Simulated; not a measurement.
# Interface layers in Mo/SiC/Mo, part 6 of 6

The clean Mo/SiC/Mo junction against two with a changed interface. Both electrodes are Mo bcc(001); the barrier is SiC zinc blende(001) (Si and Si faces). In the first transport cell, after relaxation, the nearest pair of electrode and barrier is Mo–Si at 2.65 Å, at a slant, at the lower face and Mo–Si at 2.65 Å, at a slant, at the upper one. Added layers are forced onto the same net, whatever their own spacing. All share a net of side 3.15 Å, which strains the lower electrode by +0.0 % and the barrier by +1.7 %, against typed lattice constants near PBE's. The first steps treat the bulk electrodes alone.

PBE DFT, plane waves, PAW files (the session's first sound run).

So far, transmission at the Fermi level (a spin, zone mean): step 4 (the open system: T(E), inserted clean, atomic planes in the barrier 9) 0.0330; step 5 (conductance, inserted clean, atomic planes in the barrier 9) 0.0235; step 7 (transmission over a wide range of energy, inserted 1 monolayer of Ti at the …) 0.0196; step 8 (conductance, inserted 1 monolayer of Ti at the left face, gap between the …) 0.0194.

### 9. Relaxation, 18 atoms, inserted 1 monolayer of Mg at the left face

This step: PBE DFT, plane waves, PAW files.

System of this step: Mo/1 monolayer of Mg/SiC/Mo. The cell holds 18 atoms: 8 Mo, 1 Mg, 5 Si and 4 C. Its edges and angles: a = 3.150 Å, b = 3.150 Å, c = 38.923 Å, α = 90.0°, β = 90.0°, γ = 90.0°. Vacuum lies along c.

The new interface needs a relaxation of its own, since bond lengths at the faces set the dipole and the overlap. A short slab in vacuum serves: only the barrier and the layers next to it are taken over, and later cells can add or drop layers in the barrier's middle. The dipole correction removes the field that unlike faces would set up across the vacuum.

input.yaml reads:

```yaml
crystal:
  lattice:
    - [3.15, 0.0, 0.0]
    - [0.0, 3.15, 0.0]
    - [0.0, 0.0, 38.9230557282]
  atoms:
    - { symbol: Mo, position: [0.5, 0.5, 0.2055337088] }
    - { symbol: Mo, position: [0.0, 0.0, 0.2459981577] }
    - { symbol: Mo, position: [0.5, 0.5, 0.2864626066] }
    - { symbol: Mo, position: [0.0, 0.0, 0.3269270555] }
    - { symbol: Mg, position: [0.5, 0.5, 0.3785587713] }
    - { symbol: Si, position: [0.0, 0.0, 0.4114968106] }
    - { symbol: C, position: [0.5, 0.0, 0.4392930551] }
    - { symbol: Si, position: [0.5, 0.5, 0.4670892996] }
    - { symbol: C, position: [0.0, 0.5, 0.4948855441] }
    - { symbol: Si, position: [0.0, 0.0, 0.5226817886] }
    - { symbol: C, position: [0.5, 0.0, 0.5504780331] }
    - { symbol: Si, position: [0.5, 0.5, 0.5782742776] }
    - { symbol: C, position: [0.0, 0.5, 0.6060705221] }
    - { symbol: Si, position: [0.0, 0.0, 0.6338667666] }
    - { symbol: Mo, position: [0.5, 0.5, 0.6730729445] }
    - { symbol: Mo, position: [0.0, 0.0, 0.7135373934] }
    - { symbol: Mo, position: [0.5, 0.5, 0.7540018423] }
    - { symbol: Mo, position: [0.0, 0.0, 0.7944662912] }
kpoints:
  mp_grid: { grid: [8, 8, 1] }
scf:
  occupations: { method: fermi_dirac, width: 0.1 }
  max_iter: 150
hamiltonian:
  xc: pbe
efield:
  axis: 3
  dipole_correction: true
relax:
  f_tol: 0.04
  max_steps: 60
output:
  forces: true
```

Run with:

```console
> dft run input.yaml --threads 4 --pin off --max-ram 12288MiB --backend cpu --events-out ev --progress --plain --runs-dir out
```

Numbers of over 12 decimals in the logs are rounded to 6 here.

The program printed:

```text
[...]
Crystal: 18 atoms, lattice volume = 386.214 Å³
Basis set: ecut = 420 eV, 7611 PW (Γ), exchange–correlation on 48×48×540 points (8 copies of the dense FFT grid, shifted against one another)
Bands: 97, of which v1, the nominal top of the filled ones, is band 79 counted from 1 (78 counted from 0)
Symmetry: 4 space group operations
[...]
- { symbol: C, position: [0.5, 0.0, 0.550906] }
    - { symbol: Si, position: [0.5, 0.5, 0.578615] }
    - { symbol: C, position: [0.0, 0.5, 0.606384] }
    - { symbol: Si, position: [0.0, 0.0, 0.636588] }
    - { symbol: Mo, position: [0.5, 0.5, 0.673432] }
    - { symbol: Mo, position: [0.0, 0.0, 0.711878] }
    - { symbol: Mo, position: [0.5, 0.5, 0.754143] }
    - { symbol: Mo, position: [0.0, 0.0, 0.789095] }
[key lines of the parts left out:]
SCF converged after 8 iterations
Free energy (F): -45750.267679 eV
Fermi energy:    8.465008 eV
Dipole field:    D = -0.001365 V/Å  (p = -0.002912 e·Å, saw-weighted, corrected)
Work function:   Φ+ = 3.8386 eV   Φ− = 3.7856 eV
```

It took 2 min on 4 threads of Arm Neoverse V1, shared host; peak memory 1.5 GiB; 8 min of CPU time.

Step by step:

| step | energy less that of the first step (eV) | largest force component (eV/Å) |
| --- | --- | --- |
| 1 | 0.0000 | 2.1479 |
| 2 | -0.8369 | 1.1017 |
| 3 | -1.0107 | 0.4300 |
| 4 | -1.0395 | 0.0837 |
| 5 | -1.0405 | 0.0071 |

Forces are held to the 4 operations that the run works with; a distortion that breaks them can't arise in this run.

The atoms that moved most (Å):

```csv
atom,dx,dy,dz,length
Mg5,0.000,0.000,-0.346,0.346
Mo1,0.000,0.000,0.237,0.237
Mo18,0.000,0.000,-0.209,0.209
Mo3,0.000,0.000,0.146,0.146
Si14,0.000,0.000,0.106,0.106
Mo16,0.000,0.000,-0.065,0.065
C7,0.000,0.000,0.020,0.020
Si10,0.000,0.000,0.019,0.019
```

The largest force component on a free atom ends at 0.0071 eV/Å. At one or more of this run's solves the program warned of density in the dipole ramp over its bound, where dipole, forces and levels can be off.

### 10. T(E) of the junction, inserted 1 monolayer of Mg at the left face, gap between the electrodes 13.5 Å

This step: PBE DFT, plane waves, PAW files; ballistic transmission by layer matching between semi-infinite leads.

System of this step: Mo/1 monolayer of Mg/SiC/Mo. The cell holds 32 atoms: 22 Mo, 1 Mg, 5 Si and 4 C. Its edges and angles: a = 3.150 Å, b = 3.150 Å, c = 58.918 Å, α = 90.0°, β = 90.0°, γ = 90.0°. Regions: left electrode, 11 atoms (11 Mo); barrier, 10 atoms (1 Mg, 5 Si and 4 C); right electrode, 11 atoms (11 Mo). Vacuum lies along c.

A wide window again for the changed junction, to set beside the clean one.

input.yaml reads:

```yaml
crystal:
  lattice:
    - [3.15, 0.0, 0.0]
    - [0.0, 3.15, 0.0]
    - [0.0, 0.0, 58.9177206556]
  atoms:
    - { symbol: Mo, position: [0.0, 0.0, 0.1188097557] }
    - { symbol: Mo, position: [0.5, 0.5, 0.1456880413] }
    - { symbol: Mo, position: [0.0, 0.0, 0.172566327] }
    - { symbol: Mo, position: [0.5, 0.5, 0.1994446126] }
    - { symbol: Mo, position: [0.0, 0.0, 0.2263228982] }
    - { symbol: Mo, position: [0.5, 0.5, 0.2532011838] }
    - { symbol: Mo, position: [0.0, 0.0, 0.2800794694] }
    - { symbol: Mo, position: [0.5, 0.5, 0.306957755] }
    - { symbol: Mo, position: [0.0, 0.0, 0.3338360406] }
    - { symbol: Mo, position: [0.5, 0.5, 0.3607143262] }
    - { symbol: Mo, position: [0.0, 0.0, 0.3847808856] }
    - { symbol: Mg, position: [0.5, 0.5, 0.4132065103] }
    - { symbol: Si, position: [0.0, 0.0, 0.4407124374] }
    - { symbol: C, position: [0.5, 0.0, 0.459552103] }
    - { symbol: Si, position: [0.5, 0.5, 0.4778608658] }
    - { symbol: C, position: [0.0, 0.5, 0.4961827622] }
    - { symbol: Si, position: [0.0, 0.0, 0.5146197024] }
    - { symbol: C, position: [0.5, 0.0, 0.5329418669] }
    - { symbol: Si, position: [0.5, 0.5, 0.5512473732] }
    - { symbol: C, position: [0.0, 0.5, 0.5695923773] }
    - { symbol: Si, position: [0.0, 0.0, 0.5895464758] }
    - { symbol: Mo, position: [0.5, 0.5, 0.613887003] }
    - { symbol: Mo, position: [0.0, 0.0, 0.6392856738] }
    - { symbol: Mo, position: [0.5, 0.5, 0.6661639594] }
    - { symbol: Mo, position: [0.0, 0.0, 0.693042245] }
    - { symbol: Mo, position: [0.5, 0.5, 0.7199205306] }
    - { symbol: Mo, position: [0.0, 0.0, 0.7467988162] }
    - { symbol: Mo, position: [0.5, 0.5, 0.7736771018] }
    - { symbol: Mo, position: [0.0, 0.0, 0.8005553874] }
    - { symbol: Mo, position: [0.5, 0.5, 0.827433673] }
    - { symbol: Mo, position: [0.0, 0.0, 0.8543119587] }
    - { symbol: Mo, position: [0.5, 0.5, 0.8811902443] }
kpoints:
  mp_grid: { grid: [8, 8, 1] }
scf:
  occupations: { method: fermi_dirac, width: 0.1 }
  max_iter: 150
hamiltonian:
  xc: pbe
output:
  transmission:
    kmesh: [10, 10]
    e_range: [-2.5, 2.5]
    de: 0.1
    leads: [[4, 5], [26, 27]]
  dos: { projected: true, e_range: [-6, 5], de: 0.05 }
  write_potential: true
  write_density: true
  volumetric_format: npy
```

The program printed:

```text
[...]
Crystal: 32 atoms, lattice volume = 584.611 Å³
Basis set: ecut = 420 eV, 11509 PW (Γ)
Bands: 213, of which v1, the nominal top of the filled ones, is band 177 counted from 1 (176 counted from 0)
Symmetry: 4 space group operations
[...]
k-points: 25 of 64
[...]
--- Transmission ---
  basis      : 89 plane waves across, 69 finite elements along
  points     : 36, standing for a mesh of 10 x 10
[...]
channels       : 1.620000e0 a spin
[...]
slowest decay  : 0.0711 /Å at (0.5000, 0.2000)
[...]
channels       : 1.620000e0 a spin
[...]
slowest decay  : 0.0694 /Å at (0.5000, 0.2000)
  junction   : crystal 0 to crystal 1, 14.82 to 43.91 Å
    transmission   : 1.028610e-2 a spin
[...]
[key lines of the parts left out:]
SCF converged after 10 iterations
Free energy (F): -115134.143689 eV
Fermi energy:    13.611615 eV
```

It took 6.9 min on 4 threads; peak memory 4.6 GiB.

At the Fermi level the transmission is 0.010, as a zone mean for one spin on this coarse mesh. In the worse lead the potential repeats within 61 meV, which the program flags as too much for a lead, so G carries that doubt.

### 11. Conductance, inserted 1 monolayer of Mg at the left face, gap between the electrodes 13.5 Å

The conductance of the changed junction, on the mesh and energies of the first conductance run.

Edit input.yaml of step 10 so:

```diff
@@ -47,9 +47,5 @@
   transmission:
-    kmesh: [10, 10]
-    e_range: [-2.5, 2.5]
-    de: 0.1
+    kmesh: [26, 26]
+    e_range: [-0.26, 0.27]
+    de: 0.0375
     leads: [[4, 5], [26, 27]]
-  dos: { projected: true, e_range: [-6, 5], de: 0.05 }
-  write_potential: true
-  write_density: true
-  volumetric_format: npy
```

The program printed:

```text
[...]
Crystal: 32 atoms, lattice volume = 584.611 Å³
Basis set: ecut = 420 eV, 11509 PW (Γ)
Bands: 213, of which v1, the nominal top of the filled ones, is band 177 counted from 1 (176 counted from 0)
Symmetry: 4 space group operations
[...]
k-points: 25 of 64
[...]
channels       : 1.606509e0 a spin
[...]
slowest decay  : 0.0164 /Å at (0.2308, 0.1923)
[...]
filled         : 19.3 meV under the level at which it is neutral
    channels       : 1.606509e0 a spin
[...]
slowest decay  : 0.0123 /Å at (0.2308, 0.1923)
  junction   : crystal 0 to crystal 1, 14.82 to 43.91 Å
    transmission   : 9.567843e-3 a spin
[...]
resistance     : 1.2263e-1 Ω µm² beyond half of each lead's own
[key lines of the parts left out:]
SCF converged after 10 iterations
Free energy (F): -115134.143689 eV
Fermi energy:    13.611615 eV
```

Run time: 12 min. Hardware: 4 threads; peak memory 3.8 GiB.

G = 8.1e12 S/m² (1/G = 0.123 Ω µm²), 0.44 times the clean junction. The largest error estimate is 71 %, from the leads' potential steps. In the worse lead the potential repeats within 61 meV, which the program flags as too much for a lead, so G carries that doubt.

### 12. The runs side by side

This step: Conductance with and without an inserted layer.

No new run: the results side by side.

Ladder, by row:

| level | run | G (S/m²) | resistance beyond half of each lead's own (Ω µm²) | core seconds |
| --- | --- | --- | --- | --- |
| clean | converged | 1.83e13 | 0.05393 | 1653 |
| 1 monolayer of Ti at the left face | converged | 1.51e13 | 0.06547 | 2023 |
| 1 monolayer of Mg at the left face | converged | 8.10e12 | 0.1226 | 2090 |

### 13. A check of the settings

This step: PBE DFT, plane waves, PAW files; ballistic transmission by layer matching between semi-infinite leads; changed: output.transmission.e_range = [-5, 2], output.transmission.de = 0.1, output.transmission.kmesh = [5, 5].

System of this step: Mo/SiC/Mo. The cell holds 31 atoms: 22 Mo, 5 Si and 4 C. Cell: a = 3.150 Å, b = 3.150 Å, c = 57.194 Å, α = 90.0°, β = 90.0°, γ = 90.0°. Regions: left electrode, 11 atoms (11 Mo); barrier, 9 atoms (5 Si and 4 C); right electrode, 11 atoms (11 Mo). Vacuum lies along c.

This run repeats an earlier one, its twin (the spectrum run, 9 atomic planes between the electrodes, clean), with two settings changed (output.transmission.kmesh, output.transmission.e_range; files written aside). It is meant to test whether the mesh across the current is converged and what the energy window and step decide. Where the input is shown as a difference, that is against the step before, not the twin.

input.yaml reads:

```yaml
crystal:
  lattice:
    - [3.15, 0.0, 0.0]
    - [0.0, 3.15, 0.0]
    - [0.0, 0.0, 57.1940587655]
  atoms:
    - { symbol: Mo, position: [0.0, 0.0, 0.1223903348] }
    - { symbol: Mo, position: [0.5, 0.5, 0.1500786534] }
    - { symbol: Mo, position: [0.0, 0.0, 0.177766972] }
    - { symbol: Mo, position: [0.5, 0.5, 0.2054552907] }
    - { symbol: Mo, position: [0.0, 0.0, 0.2331436093] }
    - { symbol: Mo, position: [0.5, 0.5, 0.2608319279] }
    - { symbol: Mo, position: [0.0, 0.0, 0.2885202466] }
    - { symbol: Mo, position: [0.5, 0.5, 0.3162085652] }
    - { symbol: Mo, position: [0.0, 0.0, 0.3438968838] }
    - { symbol: Mo, position: [0.5, 0.5, 0.3715852025] }
    - { symbol: Mo, position: [0.0, 0.0, 0.3976950592] }
    - { symbol: Si, position: [0.5, 0.5, 0.4228142234] }
    - { symbol: C, position: [0.0, 0.5, 0.4432988337] }
    - { symbol: Si, position: [0.0, 0.0, 0.4622520907] }
    - { symbol: C, position: [0.5, 0.0, 0.4810755229] }
    - { symbol: Si, position: [0.5, 0.5, 0.4999999804] }
    - { symbol: C, position: [0.0, 0.5, 0.5189244448] }
    - { symbol: Si, position: [0.0, 0.0, 0.5377478713] }
    - { symbol: C, position: [0.5, 0.0, 0.5567011364] }
    - { symbol: Si, position: [0.5, 0.5, 0.577185751] }
    - { symbol: Mo, position: [0.0, 0.0, 0.6023048793] }
    - { symbol: Mo, position: [0.5, 0.5, 0.6284147975] }
    - { symbol: Mo, position: [0.0, 0.0, 0.6561031162] }
    - { symbol: Mo, position: [0.5, 0.5, 0.6837914348] }
    - { symbol: Mo, position: [0.0, 0.0, 0.7114797534] }
    - { symbol: Mo, position: [0.5, 0.5, 0.7391680721] }
    - { symbol: Mo, position: [0.0, 0.0, 0.7668563907] }
    - { symbol: Mo, position: [0.5, 0.5, 0.7945447093] }
    - { symbol: Mo, position: [0.0, 0.0, 0.822233028] }
    - { symbol: Mo, position: [0.5, 0.5, 0.8499213466] }
    - { symbol: Mo, position: [0.0, 0.0, 0.8776096652] }
kpoints:
  mp_grid: { grid: [8, 8, 1] }
scf:
  occupations: { method: fermi_dirac, width: 0.1 }
  max_iter: 150
hamiltonian:
  xc: pbe
output:
  transmission:
    kmesh: [5, 5]
    e_range: [-5, 2]
    de: 0.1
    leads: [[4, 5], [25, 26]]
  dos: { projected: true, e_range: [-6, 5], de: 0.05 }
  write_potential: true
  write_density: true
  volumetric_format: npy
```

The program printed:

```text
[...]
Crystal: 31 atoms, lattice volume = 567.508 Å³
Basis set: ecut = 420 eV, 11175 PW (Γ)
Bands: 207, of which v1, the nominal top of the filled ones, is band 172 counted from 1 (171 counted from 0)
Symmetry: 8 space group operations
[...]
k-points: 15 of 64
[...]
SCF iter   1: F=—  HF=-113210.923674 eV  |F-HF|=—  |Δ(HF+E_count)|=         —  Δρ=8.11e-3  dr2=7.31e0  ethr=1.77e-3  ⟨swp⟩=7.7  Hψ=13350  notcnv=0
[...]
SCF iter   9: F=-113210.769420 eV  HF=-113210.769420 eV  |F-HF|=1.61e-8  |Δ(HF+E_count)|=   4.10e-8  Δρ=1.86e-6  dr2=4.97e-8  ethr=2.91e-11  ⟨swp⟩=9.6  Hψ=8787  notcnv=0
SCF 1 converged in 9 iterations: F = -113210.769420 eV  dr2 = 4.97e-8
[...]
transmission: 63 of 621 steps passed
transmission: 125 of 621 steps passed
[...]
transmission: 621 of 621 steps passed
[...]
SCF converged after 9 iterations
Free energy (F): -113210.769420 eV
[...]
Internal energy: -113210.162685 eV  (E = F + TS)
E sigma→0 (E₀):  -113210.466053 eV
Entropy (-TS):   -0.606735 eV (-19.572 meV/atom)
Fermi energy:    13.794621 eV
[...]
--- Band table (eV; the first three rows and the last of 15) ---
  k-point 0: bands = [... 168 lower, 13.3595, 13.3595, 13.4026, 13.4026, 13.5439, 13.5439, 13.7485, 13.7490, ... 31 higher]
  k-point 1: bands = [... 168 lower, 13.5050, 13.5359, 13.5371, 13.5800, 13.6820, 13.6965, 13.7748, 13.8226, ... 31 higher]
  k-point 2: bands = [... 168 lower, 13.3594, 13.3879, 13.4825, 14.0398, 14.0434, 14.0618, 14.0687, 14.1018, ... 31 higher]
  k-point 14: bands = [... 168 lower, 14.7624, 14.7624, 14.9713, 14.9713, 15.3725, 15.3725, 15.4181, 15.4815, ... 31 higher]
--- Transmission ---
  basis      : 89 plane waves across, 69 finite elements along
  points     : 9, standing for a mesh of 5 x 5
[...]
channels       : 1.440000e0 a spin
[...]
slowest decay  : 0.1474 /Å at (0.4000, 0.2000)
[...]
channels       : 1.440000e0 a spin
[...]
slowest decay  : 0.1496 /Å at (0.2000, 0.4000)
  junction   : crystal 0 to crystal 1, 14.82 to 42.18 Å
    transmission   : 8.138739e-2 a spin
[...]
```

Elapsed: 3 min, on 4 threads; peak memory 3.4 GiB.

Residual by cycle:

cycle, log10 residual and a bar from the least value:
```
        1        0.9 ##############################
        2       -0.3 ##########################
        3       -1.2 ######################
        4       -2.2 ###################
        5       -3.1 ################
        6       -4.0 ############
        7       -5.4 #######
        8       -6.5 ###
        9       -7.3
```

The run finished with changed settings (output.transmission.e_range = [-5, 2], output.transmission.de = 0.1 and output.transmission.kmesh = [5, 5]); it serves as a test.

The transmission at the Fermi level, both spins, is 0.163 against 0.0660 in the twin: a factor of 2.5, at 0.65 times the CPU time.

Side by side:

```
                                           quantity  this run  sound run  difference
transmission at the Fermi level (a spin, zone mean)  0.081387   0.032983      0.0484
                         channels of the lower lead      1.44       1.62      -0.180
                         channels of the upper lead      1.44       1.62      -0.180
```

One result that differs is the transmission at the Fermi level (a spin, zone mean), 0.0814 against 0.0330.

### 14. Outcome

| Item | Value |
| --- | --- |
| conductance, clean | 1.8e13 S/m² |
| conductance, 1 monolayer of Ti at the left face | 1.5e13 S/m² |
| conductance, 1 monolayer of Mg at the left face | 8.1e12 S/m² |

**Reading.** With 1 monolayer of Ti at the left face the conductance is 0.83 times that of the clean junction, a change inside the error estimates. With 1 monolayer of Mg at the left face the conductance is 0.44 times that of the clean junction. The program's largest error estimate on these conductances is 71 %, from the leads' potential steps, in the run that gave 8.1e12 S/m². In 3 of these 3 runs a lead's potential steps by more than 25 meV, which the program flags as too much. No spin-orbit coupling, phonons, disorder or image charges enter; the interfaces are ordered, one cell wide and lattice-matched by strain. Semilocal gaps are too small, which can bring a band edge of the barrier nearer to the Fermi level than it is.

[Logs are printed without paths, hosts, clocks, repeated set-up lines and the standing remarks that a program may print on its own settings, such as how far it seeks lower states.]

[Hosts, paths, dates, database ids (printed as entryN), source tags and the programs' standing remarks are cut or masked in the printed files.]
